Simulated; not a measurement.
# Simulated STM of Ag(100)-(2x1)-Bi surface alloy, part 2 of 2

What would an STM show on Ag(100)-(2x1)-Bi surface alloy at several biases?

Plane-wave DFT, LDA, built-in PAW (the session's first sound run).

So far, work function, upper face (eV): step 2 (relaxation) 4.16.

**3. Images and spectra (continued)**

Band density in the ca plane at fractional y = 0.000, with atoms of Ag and Bi within 0.2 Å of it.

Ten steps, logarithmic in the rise over the least value, from '0' (0.00 Å⁻³) to '9' (0.27 Å⁻³), each cell a mean:
```
12334444468975544445799654321000000000000000
12344444456655544444677554321000000000000000
23445444444444544444555554321000000000000000
23445544444444444445566665432100000000000000
23445444444444444445677776542100000000000000
22344444456665444456766667643210000000000000
12344444468985544456756657653210000000000000
12344444469986544456656656653210000000000000
22344444467875544456765567653210000000000000
23344444445555444455676676543100000000000000
23445544444444444445667766532100000000000000
23445544444444544445556655421100000000000000
23344444445554544444566554321000000000000000
12344444457875544444788654321000000000000000
12334444469985544445799654321000000000000000
```
Columns run along c (16.0 Å, from fractional 0.28 to 0.96 of the cell), rows up along a (5.8 Å). Atoms in or near the plane, at fractional coordinates: Ag at (0.45, 0.00), Ag at (0.45, 0.50), Ag at (0.61, 0.00), Bi at (0.63, 0.50).

By hand: a state at energy E under a flat barrier decays with κ = 0.512 √(barrier in eV) Å⁻¹. For the window at +0.3 V the mean barrier is 4.17 − (+0.15) = 4.02 eV, so κ = 1.03 Å⁻¹ for states at the zone centre; the fit gives 1.10 Å⁻¹. It is larger, as for states with momentum along the surface, which decay faster.

Over the biases and setpoints the corrugation runs from 0.21 to 0.70 Å.

**4. A changed input**

A run with a changed input: it repeats the earlier run that gave the images with kpoints.mp_grid.grid from [10, 20, 1] to [3, 5, 1]; its output block differs too.

input.yaml

```yaml
crystal:
  lattice:
    - [5.7841334701, 0.0, 0.0]
    - [0.0, 2.8920667351, 0.0]
    - [0.0, 0.0, 23.483]
  atoms:
    - { symbol: Ag, position: [0.25, 0.5, 0.3619639739] }
    - { symbol: Ag, position: [0.75, 0.5, 0.3619639739] }
    - { symbol: Ag, position: [0.0, 0.0, 0.4490482477] }
    - { symbol: Ag, position: [0.5, 0.0, 0.4490482477] }
    - { symbol: Ag, position: [0.2548824825, 0.5, 0.5315655603] }
    - { symbol: Ag, position: [0.7451175175, 0.5, 0.5315655603] }
    - { symbol: Ag, position: [0.0, 0.0, 0.6114001704] }
    - { symbol: Bi, position: [0.5, 0.0, 0.6312416955] }
kpoints:
  mp_grid: { grid: [3, 5, 1] }
hamiltonian:
  xc: lda
scf:
  occupations: { method: fermi_dirac, width: 0.05 }
  convergence: { dr2_threshold: 1.0e-09 }
  n_extra_bands: 18
efield:
  axis: 3
  dipole_correction: true
  ramp_position: 0.97
  ramp_width: 0.06
output:
  band_densities: [{ e_range: [-1.0, 0] }, { e_range: [0, 1.0] }]
  write_potential: true
  write_density: true
  volumetric_format: npy
```

Started as:

```bash
$ dft run input.yaml --threads 4 --pin off --max-ram 6144MiB --backend cpu --events-out ev --progress --plain --runs-dir out
```

The job ended after 8.4 s (4 threads of Intel Xeon Platinum 8259CL at 2.50GHz (Skylake/Cascade Lake), shared host; peak memory 1.1 GiB).

```tsv
quantity	this run	earlier run	difference
work function, upper face (eV)	4.109	4.167	-0.059
work function, lower face (eV)	4.634	4.612	0.022
dipole along the normal (e·Å)	0.04856	0.04108	0.0075
decay constant at -1 V (Å⁻¹)	1.179	1.204	-0.025
corrugation at -1 V, setpoint from 3.5 Å (Å)	0.6274	0.6389	-0.012
decay constant at +1 V (Å⁻¹)	0.9880	1.021	-0.033
corrugation at +1 V, setpoint from 3.5 Å (Å)	0.3330	0.2668	0.066
```

What moves beyond 0.01 in its unit (for the dipole 0.5 % and 5e-5 e·Å, for corrugations under 0.1 Å a tenth of their size): dipole along the normal (+0.00748 e·Å), corrugation at +1 V, setpoint from 3.5 Å (+0.0662 Å), work function, upper face (-0.0586 eV), decay constant at +1 V (-0.0329 Å⁻¹) and decay constant at -1 V (-0.0249 Å⁻¹), among others.

The change shows in the results, which are not taken further.

**5. Varying the input**

This step: plane-wave DFT, LDA, built-in PAW; Tersoff-Hamann images, but for the change named below.

Another changed input: it repeats the earlier run that gave the images with scf.convergence.dr2_threshold from 1e-09 to 0.0001, hamiltonian.xc from lda to revpbe and basis.ecutrho_ratio to 12; its output block differs too.

input.yaml: that of step 4 with these lines changed.

```diff
@@ -15,8 +15,8 @@
 kpoints:
-  mp_grid: { grid: [3, 5, 1] }
+  mp_grid: { grid: [10, 20, 1] }
 hamiltonian:
-  xc: lda
+  xc: revpbe
 scf:
   occupations: { method: fermi_dirac, width: 0.05 }
-  convergence: { dr2_threshold: 1.0e-09 }
+  convergence: { dr2_threshold: 0.0001 }
   n_extra_bands: 18
@@ -32 +32,3 @@
   volumetric_format: npy
+basis:
+  ecutrho_ratio: 12
```

Run time: 65 s. Hardware: 4 threads; peak memory 3.1 GiB.

```tsv
quantity	this run	earlier run	difference
work function, upper face (eV)	3.697	4.167	-0.47
work function, lower face (eV)	4.016	4.612	-0.60
dipole along the normal (e·Å)	0.02954	0.04108	-0.012
decay constant at -1 V (Å⁻¹)	1.123	1.204	-0.081
corrugation at -1 V, setpoint from 3.5 Å (Å)	0.6850	0.6389	0.046
decay constant at +1 V (Å⁻¹)	0.9118	1.021	-0.11
corrugation at +1 V, setpoint from 3.5 Å (Å)	0.2926	0.2668	0.026
```

What moves beyond 0.01 in its unit (for the dipole 0.5 % and 5e-5 e·Å, for corrugations under 0.1 Å a tenth of their size): work function, lower face (-0.596 eV), dipole along the normal (-0.0115 e·Å), work function, upper face (-0.471 eV), decay constant at +1 V (-0.109 Å⁻¹) and decay constant at -1 V (-0.0808 Å⁻¹), among others.

The change shows in the results, which are not taken further.

**6. What came out**

```
work function                                                         : 4.17 eV
filled states, sample bias -0.3 V, setpoint the mean density at 3.5 Å : corrugation 0.70 Å, highest over Bi
filled states, sample bias -1 V, setpoint the mean density at 3.5 Å   : corrugation 0.64 Å, highest over Bi
filled states, sample bias -2 V, setpoint the mean density at 3.5 Å   : corrugation 0.61 Å, highest over Bi
empty states, sample bias +0.3 V, setpoint the mean density at 3.5 Å  : corrugation 0.33 Å, highest over Bi
empty states, sample bias +1 V, setpoint the mean density at 3.5 Å    : corrugation 0.27 Å, highest over Bi
empty states, sample bias +2 V, setpoint the mean density at 3.5 Å    : corrugation 0.21 Å, highest over Bi
```

What this shows: The bright spots lie over Bi in the filled states and over Bi in the empty states, with corrugations from 0.21 to 0.70 Å. Between 3 and 5 Å the density falls as exp(−2κz) with κ from 0.93 to 1.23 Å⁻¹, so the current drops by a factor of 6.5 to 12 per ångström. The Tersoff-Hamann model takes an s-wave tip and leaves out forces between tip and sample. The in-plane cell was held at the value typed in, not relaxed. Spin-orbit coupling is left out, which matters for the bands of elements this heavy.

[Logs are printed without paths, hosts, clocks, repeated set-up lines and the standing remarks that a program may print on its own settings, such as how far it seeks lower states.]

[Hosts, paths, dates, database ids (printed as entryN), source tags and the programs' standing remarks are cut or masked in the printed files.]
